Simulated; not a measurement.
Computed results, one entry a study.

```cif
data_y2nof
_symmetry_space_group_name_H-M 'P 1'
_symmetry_Int_Tables_number 1
_cell_length_a 3.4795
_cell_length_b 3.4795
_cell_length_c 22.7282
_cell_angle_alpha 90.000
_cell_angle_beta 90.000
_cell_angle_gamma 120.000
_cell_volume 238.30
loop_
_atom_site_label
_atom_site_type_symbol
_atom_site_fract_x
_atom_site_fract_y
_atom_site_fract_z
_atom_site_occupancy
F1 F 0.33333 0.66667 0.39598 1
Y2 Y 0.66667 0.33333 0.44868 1
N3 N 0.00000 0.00000 0.49731 1
Y4 Y 0.33333 0.66667 0.57219 1
O5 O 0.66667 0.33333 0.60402 1
_calc_subject 'Y2NOF MXene monolayer in a perpendicular field'
_calc_method 'plane-wave DFT, PBEsol-D3(BJ), built-in PAW (and 1 further level or step)'
_calc_program 'unnamed code'
_calc_settings_of_one_run 'cutoff 420 eV, 18×18×1 k-mesh, smearing width 0.05 eV, 1 layers, stack Y2NOF MXene monolayer, PAW set soft 2'
_calc_cost '9 runs, 5.6 min in all on 2 threads of Arm Neoverse V1, shared host (the runs of this entry)'
_calc_notes 'The program’s warnings: xc potential rough in thin density. Semilocal functionals give gaps that are too small, and excitons are not included. Spin-orbit coupling is left out. The MXene’s terminations sit over the metal atoms of its far layer; the site over carbon or nitrogen, which some compounds prefer, was not run.'
_calc_gap_without_field '3.85 eV'
_calc_ionisation_energy_upper_face '6.76 eV'
_calc_electron_affinity_upper_face '2.91 eV'
_calc_step_between_the_vacuum_levels '1.04 eV'
_calc_equivalent_conductor_thickness_atoms_held '5.03 Å'
```

[Logs are printed without paths, hosts, clocks, repeated set-up lines and the standing remarks that a program may print on its own settings, such as how far it seeks lower states.]

[Hosts, paths, dates, database ids (printed as entryN), source tags and the programs' standing remarks are cut or masked in the printed files.]

[Maps of the electrostatic potential energy from the program leave out the sawtooth potential of an applied field or a dipole correction, so their vacuum need not be flat; planar profiles and work functions include it.]
